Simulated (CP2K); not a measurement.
# Core excitations of 2-chloropyridine

Aim: the absorption lines of gas-phase 2-chloropyridine (C K edge), atom by atom, and how they depend on functional, basis and the core-level correction.

Calculated with CP2K 2026.2; linear-response TDDFT with core-valence separation, all-electron GAPW.

## 1. The structure

Bond lengths: Cl1–C2 1.715 Å, C2–C3 1.385 Å, C3–C4 1.391 Å, C4–C5 1.392 Å, C5–C6 1.387 Å, C2–N7 1.349 Å, C6–N7 1.350 Å, C3–H8 1.084 Å, C4–H9 1.086 Å, C5–H10 1.085 Å, C6–H11 1.087 Å. Angles: Cl1–C2–C3 120.8°, Cl1–C2–N7 114.7°, C3–C2–N7 124.5°, C2–C3–C4 117.9°, C2–C3–H8 121.1°, C4–C3–H8 121.0°, C3–C4–C5 119.2°, C3–C4–H9 120.4°, C5–C4–H9 120.4°, C4–C5–C6 118.4°, C4–C5–H10 121.1°, C6–C5–H10 120.6°, C5–C6–N7 123.8°, C5–C6–H11 121.0°.

## 2. Relaxing the start structure

The start structure is a rough guess, built from the bonding pattern.

The input, run.inp:

```
&GLOBAL
  PROJECT mol
  RUN_TYPE GEO_OPT
  PRINT_LEVEL LOW
  PREFERRED_DIAG_LIBRARY SCALAPACK
&END GLOBAL
&MOTION
  &GEO_OPT
    OPTIMIZER BFGS
    MAX_ITER 60
    MAX_FORCE 6.0E-4
    MAX_DR 6.0E-3
    RMS_DR 3.0E-3
  &END GEO_OPT
&END MOTION
&FORCE_EVAL
  &DFT
    BASIS_SET_FILE_NAME BASIS_MOLOPT_UZH
    POTENTIAL_FILE_NAME POTENTIAL_UZH
    CHARGE 0
    &MGRID
      CUTOFF 320
      REL_CUTOFF 40
    &END MGRID
    &SCF
      EPS_SCF 1.0E-6
      MAX_SCF 60
    &END SCF
    &XC
      &XC_FUNCTIONAL PBE
      &END XC_FUNCTIONAL
    &END XC
  &END DFT
  &SUBSYS
    &CELL
      ABC 13 13 13
      PERIODIC XYZ
    &END CELL
    &TOPOLOGY
      &CENTER_COORDINATES
      &END CENTER_COORDINATES
    &END TOPOLOGY
    &COORD
      Cl    3.011600   -0.776300   -0.074900
      C     1.335300   -0.415700   -0.036400
      C     0.892700    0.895000    0.028400
      C    -0.480600    1.117100    0.056700
      C    -1.346200    0.027900    0.019100
      C    -0.800500   -1.245600   -0.045500
      N     0.525900   -1.494100   -0.074200
      H     1.593000    1.721500    0.056400
      H    -0.872500    2.129100    0.107400
      H    -2.421800    0.167000    0.039600
      H    -1.436800   -2.125900   -0.076600
    &END COORD
    &KIND Cl
      BASIS_SET TZV2P-MOLOPT-PBE-GTH-q7
      POTENTIAL GTH-PBE-q7
    &END KIND
    &KIND C
      BASIS_SET TZV2P-MOLOPT-PBE-GTH-q4
      POTENTIAL GTH-PBE-q4
    &END KIND
    &KIND N
      BASIS_SET TZV2P-MOLOPT-PBE-GTH-q5
      POTENTIAL GTH-PBE-q5
    &END KIND
    &KIND H
      BASIS_SET TZV2P-MOLOPT-PBE-GTH-q1
      POTENTIAL GTH-PBE-q1
    &END KIND
  &END SUBSYS
&END FORCE_EVAL
```

On the command line:

```bash
$ OMP_NUM_THREADS=2 cp2k.psmp -i run.inp -o run.out
```

Numbers of over 12 decimals in the logs are rounded to 6 here.

What it wrote:

```text
 [... set-up and first SCF ...]
    20 DIIS/Diag.  0.48E-06    1.6     0.00000048       -55.7297322352 -6.39E-13
  *** SCF run converged in    20 steps ***
  Electronic density on regular grids:        -36.0000000002       -0.0000000002
  Core density on regular grids:               35.9999999973       -0.0000000027
  Total charge density on r-space grids:       -0.0000000029
  Total charge density g-space grids:          -0.0000000029
  Overlap energy of the core charge distribution:               2.62175e-06
[...]
Total charge density on r-space grids:       -0.0000000026
  Total charge density g-space grids:          -0.0000000026
  Overlap energy of the core charge distribution:               2.32929e-06
  Self energy of the core charge distribution:               -130.832984
  Core Hamiltonian energy:                                     37.731359
  Hartree energy:                                              52.882824
  Exchange-correlation energy:                                -15.512409
  Total energy:                                               -55.731207
 ENERGY| Total FORCE_EVAL ( QS ) energy [hartree]            -55.731207
```

It took 6 min on 2 threads of Arm Neoverse V1, shared host; peak memory 1.2 GiB; 10 min of CPU time.

The optimisation converged. Bond lengths (Å): Cl1–C2 1.753, C2–C3 1.401, C2–N7 1.327, C3–C4 1.393, C4–C5 1.399, C5–C6 1.395, C6–N7 1.348, C–H 1.088 to 1.092.

## 3. C K edge, PBEh(45%), aug-pc-1

One atom of each bonding pattern is excited: C2 (bonded to C, Cl and N), C3 (bonded to 2 C and H), C4 (bonded to 2 C and H), C5 (bonded to 2 C and H) and C6 (bonded to C, N and H).

The input, run.inp:

```
&GLOBAL
  PROJECT mol
  RUN_TYPE ENERGY
  PRINT_LEVEL LOW
  PREFERRED_DIAG_LIBRARY SCALAPACK
&END GLOBAL
&FORCE_EVAL
  &DFT
    BASIS_SET_FILE_NAME EMSL_BASIS_SETS
    POTENTIAL_FILE_NAME POTENTIAL
    AUTO_BASIS RI_XAS MEDIUM
    CHARGE 0
    &MGRID
      CUTOFF 300
      REL_CUTOFF 50
      NGRIDS 5
    &END MGRID
    &QS
      METHOD GAPW
    &END QS
    &POISSON
      PERIODIC NONE
      PSOLVER WAVELET
    &END POISSON
    &SCF
      SCF_GUESS ATOMIC
      EPS_SCF 1.0E-07
      MAX_SCF 60
    &END SCF
    &XC
      &XC_FUNCTIONAL
        &HYB_GGA_XC_PBEH
          _BETA 0.45
        &END HYB_GGA_XC_PBEH
      &END XC_FUNCTIONAL
      &HF
        FRACTION 0.45
        &MEMORY
          MAX_MEMORY 4800
        &END MEMORY
      &END HF
    &END XC
    &XAS_TDP
      &DONOR_STATES
        DEFINE_EXCITED BY_INDEX
        ATOM_LIST 2 3 4 5 6
        STATE_TYPES 1s 1s 1s 1s 1s
        N_SEARCH 11
        LOCALIZE
      &END DONOR_STATES
      TAMM_DANCOFF T
      N_EXCITED 30
      GRID C 150 200
      &KERNEL
        RI_REGION 3
        &XC_FUNCTIONAL
          &HYB_GGA_XC_PBEH
            _BETA 0.45
          &END HYB_GGA_XC_PBEH
        &END XC_FUNCTIONAL
        &EXACT_EXCHANGE
          FRACTION 0.45
        &END EXACT_EXCHANGE
      &END KERNEL
    &END XAS_TDP
    &LOCALIZE
    &END LOCALIZE
  &END DFT
  &SUBSYS
    &CELL
      ABC 14 14 14
      PERIODIC NONE
    &END CELL
    &TOPOLOGY
      &CENTER_COORDINATES
      &END CENTER_COORDINATES
    &END TOPOLOGY
    &COORD
      Cl    3.048925   -0.738155   -0.071995
      C     1.323636   -0.428340   -0.035520
      C     0.887163    0.901577    0.026340
      C    -0.488537    1.120350    0.053911
      C    -1.354452    0.022709    0.018303
      C    -0.798747   -1.255191   -0.043247
      N     0.528671   -1.490878   -0.069388
      H     1.601737    1.721360    0.053138
      H    -0.878689    2.136932    0.102989
      H    -2.435371    0.152345    0.037662
      H    -1.434336   -2.142709   -0.072193
    &END COORD
    &KIND Cl
      BASIS_SET aug-pc-1
      POTENTIAL ALL
    &END KIND
    &KIND C
      BASIS_SET aug-pc-1
      POTENTIAL ALL
    &END KIND
    &KIND N
      BASIS_SET aug-pc-1
      POTENTIAL ALL
    &END KIND
    &KIND H
      BASIS_SET aug-pc-1
      POTENTIAL ALL
    &END KIND
  &END SUBSYS
&END FORCE_EVAL
```

What it wrote:

```text
[banner, memory and clock lines left out]
 [... set-up lines ...]
 [... banner ...]
 TOTAL NUMBERS AND MAXIMUM NUMBERS
  Total number of            - Atomic kinds:                                   4
                             - Atoms:                                         11
                             - Shell sets:                                    76
                             - Shells:                                        85
                             - Primitive Cartesian functions:                141
                             - Cartesian basis functions:                    215
                             - Spherical basis functions:                    201
  Maximum angular momentum of the orbital basis functions:                     2
 SCF PARAMETERS         Density guess:                                    ATOMIC
                        max_scf:                                              60
                        max_scf_history:                                       0
                        max_diis:                                              4
                        eps_scf:                                        1.00E-07
                        eps_scf_history:                                0.00E+00
                        eps_diis:                                       1.00E-01
                        eps_eigval:                                     1.00E-05
                        level_shift [a.u.]:                             0.000000
                        Mixing method:                           DIRECT_P_MIXING
                        No outer SCF
 Extrapolation method: initial_guess
 Number of electrons:                                                         58
 Number of occupied orbitals:                                                 29
 Number of molecular orbitals:                                                29
 Number of orbital functions:                                                201
 Number of independent orbital functions:                                    201
 SCF WAVEFUNCTION OPTIMIZATION
  Step     Update method      Time    Convergence         Total energy    Change
     1 P_Mix/Diag. 0.40E+00   20.3     2.61232997      -709.5483823254 -7.10E+02
     2 P_Mix/Diag. 0.40E+00    4.3     1.74708030      -708.4697387280  1.08E+00
     3 P_Mix/Diag. 0.40E+00    4.3     1.07650650      -707.9721084152  4.98E-01
     4 P_Mix/Diag. 0.40E+00    4.3     0.66607976      -707.7298934589  2.42E-01
     5 P_Mix/Diag. 0.40E+00    4.3     0.40496882      -707.6054771519  1.24E-01
     6 P_Mix/Diag. 0.40E+00    4.4     0.24243424      -707.5385908057  6.69E-02
     7 P_Mix/Diag. 0.40E+00    4.3     0.14299732      -707.5013515144  3.72E-02
     8 P_Mix/Diag. 0.40E+00    4.4     0.08307842      -707.4800913351  2.13E-02
     9 DIIS/Diag.  0.13E-02    4.2     0.04072357      -707.4677437380  1.23E-02
    10 DIIS/Diag.  0.10E-03    4.3     0.00020509      -707.4498556576  1.79E-02
    11 DIIS/Diag.  0.64E-04    4.4     0.00035687      -707.4498556958 -3.82E-08
    12 DIIS/Diag.  0.31E-04    4.2     0.00020835      -707.4498557115 -1.57E-08
    13 DIIS/Diag.  0.51E-05    4.3     0.00001794      -707.4498557148 -3.38E-09
    14 DIIS/Diag.  0.30E-05    4.3     0.00000437      -707.4498557149 -7.15E-11
    15 DIIS/Diag.  0.21E-05    4.3     0.00000631      -707.4498557149 -1.68E-11
    16 DIIS/Diag.  0.75E-06    4.3     0.00000276      -707.4498557149 -5.12E-12
    17 DIIS/Diag.  0.26E-06    4.3     0.00000040      -707.4498557149  0.00E+00
    18 DIIS/Diag.  0.15E-06    4.3     0.00000036      -707.4498557149 -7.96E-13
    19 DIIS/Diag.  0.42E-07    4.3     0.00000005      -707.4498557149 -6.82E-13
  *** SCF run converged in    19 steps ***
  Electronic density on regular grids:        -40.4844495690       17.5155504310
  Core density on regular grids:               58.0000000000       -0.0000000000
  Hard and soft densities (Lebedev):         -340.0495443402     -322.5339939184
  Total Rho_soft + Rho1_hard - Rho1_soft      -57.9999999908
  Total charge density (r-space):               0.0000000092
  Total Rho_soft + Rho0_soft (g-space):        -0.0000006534
  Overlap energy of the core charge distribution:               9.17092e-06
  Self energy of the core charge distribution:               -397.847632
  Core Hamiltonian energy:                                   -307.814232
  Hartree energy:                                             131.403249
  Exchange-correlation energy:                                -11.444357
  Hartree-Fock Exchange energy:                               -27.631718
  GAPW| Exc from hard and soft atomic rho1:                   -24.245519
  GAPW| local Eh = 1 center integrals:                        -69.869655
  Total energy:                                              -707.449856
  !===========================================================================!
  !                              XAS TDP                                      !
  !    Starting TDDFPT driven X-rays absorption spectroscopy calculations     !
  !===========================================================================!
  # Create and initialize the XAS_TDP environment
 LOCALIZE| The spread relative to a set of orbitals is computed
 LOCALIZE| Orbitals to be localized: Those with index between          1 and       11
[...]
[... set-up lines ...]
  XAS_TDP| Exact Exchange Kernel: Yes
  EXACT_EXCHANGE| Scale: 0.450
  EXACT_EXCHANGE| Potential : Coulomb
  EXACT_EXCHANGE| EPS_SCREENING: 1.0E-08
  XAS_TDP| Overlap matrix occupation:  1.00
  # Localizing core orbitals for better identification
    Spread Functional     sum_in -w_i ln(|z_in|^2)    sum_in w_i(1-|z_in|^2)
                          sum_in w_i(1-|z_in|^2)/n
    Initial Spread (Berry) :                 1.4666930744        1.4640391983
                                             0.1330944726
    Localization by iterative Jacobi rotation
    Localization  for spin   1 converged in   3363 iterations
    Spread Functional     sum_in -w_i ln(|z_in|^2)    sum_in w_i(1-|z_in|^2)
                          sum_in w_i(1-|z_in|^2)/n
    Total Spread (Berry) :                   1.2519764190        1.2503924752
                                             0.1136720432
  # Diagonalize localized MOs wrt the KS matrix in the subspace of each excited
    atom for better donor state identification.
  # Assign the relevant subset of the   11  lowest energy MOs to excited atoms
                    Associated    Associated        Distance to   MO spread (Ang^2)
  Spin  MO index    atom index     atom kind    MO center (Ang)   -w_i ln(|z_ij|^2)
     1         3             2             C          5.722E-05           2.772E-02
     1         4             6             C          6.245E-05           2.773E-02
     1         5             4             C          1.608E-05           2.774E-02
     1         6             3             C          3.000E-05           2.774E-02
     1         7             5             C          1.985E-05           2.774E-02
  # Integrating the xc kernel on the atomic grids ...
      Excited atom, natoms in RI_REGION:
                 2                    8
                 3                    9
                 4                    9
                 5                    9
                 6                    8
  # Computing the RI 3-center Coulomb integrals ...
  # Computing the RI 3-center Exchange integrals for batch    1(/   3) of 2 atoms of kind: C
  # Start of calculations for donor state of type 1s for atom   4 of kind C
    The following localized MO(s) have been associated with the donor state(s)
    based on the overlap with the components of a minimal STO basis:
                                             Spin   MO index     overlap(sum)
                                                1          5          0.98758
    The next best overlap for spin 1 is 0.00000 for MO with index    1
    Mulliken population analysis retricted to the associated MO(s) yields:
                                                  Spin  MO index     charge
                                                     1         5      0.987
    Calculations done:
    First singlet XAS excitation energy (eV):                280.946707
  # Start of calculations for donor state of type 1s for atom   5 of kind C
    The following localized MO(s) have been associated with the donor state(s)
    based on the overlap with the components of a minimal STO basis:
                                             Spin   MO index     overlap(sum)
                                                1          7          0.98789
    The next best overlap for spin 1 is 0.00000 for MO with index    1
    Mulliken population analysis retricted to the associated MO(s) yields:
                                                  Spin  MO index     charge
                                                     1         7      0.987
    Calculations done:
    First singlet XAS excitation energy (eV):                281.205864
  # Computing the RI 3-center Exchange integrals for batch    2(/   3) of 1 atoms of kind: C
  # Start of calculations for donor state of type 1s for atom   6 of kind C
    The following localized MO(s) have been associated with the donor state(s)
    based on the overlap with the components of a minimal STO basis:
                                             Spin   MO index     overlap(sum)
                                                1          4          0.99170
    The next best overlap for spin 1 is 0.00000 for MO with index    1
    Mulliken population analysis retricted to the associated MO(s) yields:
                                                  Spin  MO index     charge
                                                     1         4      0.992
    Calculations done:
    First singlet XAS excitation energy (eV):                281.453526
  # Computing the RI 3-center Exchange integrals for batch    3(/   3) of 2 atoms of kind: C
  # Start of calculations for donor state of type 1s for atom   2 of kind C
    The following localized MO(s) have been associated with the donor state(s)
    based on the overlap with the components of a minimal STO basis:
                                             Spin   MO index     overlap(sum)
                                                1          3          0.98928
    The next best overlap for spin 1 is 0.00000 for MO with index    1
    Mulliken population analysis retricted to the associated MO(s) yields:
                                                  Spin  MO index     charge
                                                     1         3      0.989
    Calculations done:
    First singlet XAS excitation energy (eV):                282.853610
  # Start of calculations for donor state of type 1s for atom   3 of kind C
    The following localized MO(s) have been associated with the donor state(s)
    based on the overlap with the components of a minimal STO basis:
                                             Spin   MO index     overlap(sum)
                                                1          6          0.98893
    The next best overlap for spin 1 is 0.00000 for MO with index    1
    Mulliken population analysis retricted to the associated MO(s) yields:
                                                  Spin  MO index     charge
                                                     1         6      0.988
    Calculations done:
    First singlet XAS excitation energy (eV):                281.218579
  !===========================================================================!
  !     End of TDDFPT driven X-rays absorption spectroscopy calculations      !
  !===========================================================================!
 ENERGY| Total FORCE_EVAL ( QS ) energy [hartree]           -707.449856
```

It took 2.2 min on 2 threads; peak memory 2.5 GiB.

201 basis functions. The leading line of an atom is its first one with 35 % of the strongest within 2.5 eV of its lowest line over the strength cut. The first lines with a strength over 0.0015, states within 0.01 eV together:

```csv
atom,energy (eV),states,"strength, one atom"
"C2 (bonded to C, Cl and N)",282.85,1,0.0624
,284.77,1,0.0562
,289.27,1,0.0015
,289.56,2,0.0077
,290.50,1,0.0031
,290.79,2,0.0032
,291.21,1,0.0027
C3 (bonded to 2 C and H),281.22,1,0.0516
,284.35,1,0.0138
,285.29,1,0.0032
,285.53,1,0.0023
,286.02,1,0.0037
,287.09,1,0.0043
,287.24,1,0.0015
C4 (bonded to 2 C and H),280.95,1,0.0579
,284.53,1,0.0121
,285.90,1,0.0027
,286.17,1,0.0036
,286.65,1,0.0029
,286.99,1,0.0020
,287.19,1,0.0026
C5 (bonded to 2 C and H),281.21,1,0.0530
,284.19,1,0.0117
,285.32,1,0.0015
,285.54,1,0.0022
,285.77,1,0.0034
,286.18,1,0.0017
,286.40,1,0.0019
"C6 (bonded to C, N and H)",281.45,1,0.0595
,285.23,1,0.0113
,286.16,1,0.0034
,286.63,1,0.0016
,286.70,1,0.0031
,287.03,1,0.0073
,287.78,1,0.0068
```

On this uncorrected scale the thresholds (GW2X ionisation energy less its shift, from the run below) lie at C2 288.7, C3 286.6, C4 286.9, C5 286.5 and C6 287.3 eV; lines above them are discretised continuum.

Broadened with Gaussians of full width 0.5 eV, alike atoms added (oscillator strength per eV; rows of zeros left out):

```csv
E (eV),sum,C2,C3,C4
280.25,0.001,0.000,0.000,0.000
280.50,0.013,0.000,0.000,0.012
280.75,0.090,0.000,0.008,0.071
281.00,0.236,0.000,0.057,0.105
281.25,0.303,0.000,0.096,0.039
281.50,0.191,0.000,0.040,0.004
281.75,0.050,0.000,0.004,0.000
282.00,0.004,0.000,0.000,0.000
282.25,0.002,0.002,0.000,0.000
282.50,0.030,0.029,0.001,0.000
282.75,0.106,0.104,0.001,0.000
283.00,0.094,0.093,0.001,0.000
283.25,0.021,0.021,0.000,0.000
283.50,0.002,0.001,0.000,0.000
283.75,0.004,0.000,0.000,0.000
284.00,0.023,0.000,0.007,0.001
284.25,0.059,0.005,0.023,0.009
284.50,0.096,0.046,0.020,0.022
284.75,0.126,0.106,0.005,0.013
285.00,0.079,0.061,0.003,0.002
285.25,0.043,0.009,0.008,0.000
285.50,0.029,0.000,0.009,0.002
285.75,0.027,0.000,0.007,0.007
286.00,0.034,0.000,0.009,0.011
286.25,0.034,0.000,0.007,0.011
286.50,0.034,0.000,0.003,0.009
286.75,0.047,0.000,0.005,0.010
287.00,0.058,0.000,0.013,0.013
287.25,0.054,0.001,0.020,0.014
287.50,0.047,0.000,0.020,0.008
287.75,0.050,0.001,0.011,0.010
288.00,0.053,0.001,0.008,0.012
288.25,0.047,0.002,0.007,0.011
288.50,0.036,0.003,0.006,0.010
288.75,0.042,0.001,0.013,0.009
289.00,0.064,0.003,0.022,0.018
289.25,0.058,0.009,0.013,0.021
289.50,0.057,0.017,0.010,0.014
```

(Part 1 of 3 ends here.)

[Banner, clock and machine lines of the logs are left out without a mark of their own.]

[Logs are printed without paths, hosts, clocks, repeated set-up lines and the standing remarks that a program may print on its own settings, such as how far it seeks lower states.]

[Hosts, paths, dates, database ids (printed as entryN), source tags and the programs' standing remarks are cut or masked in the printed files.]
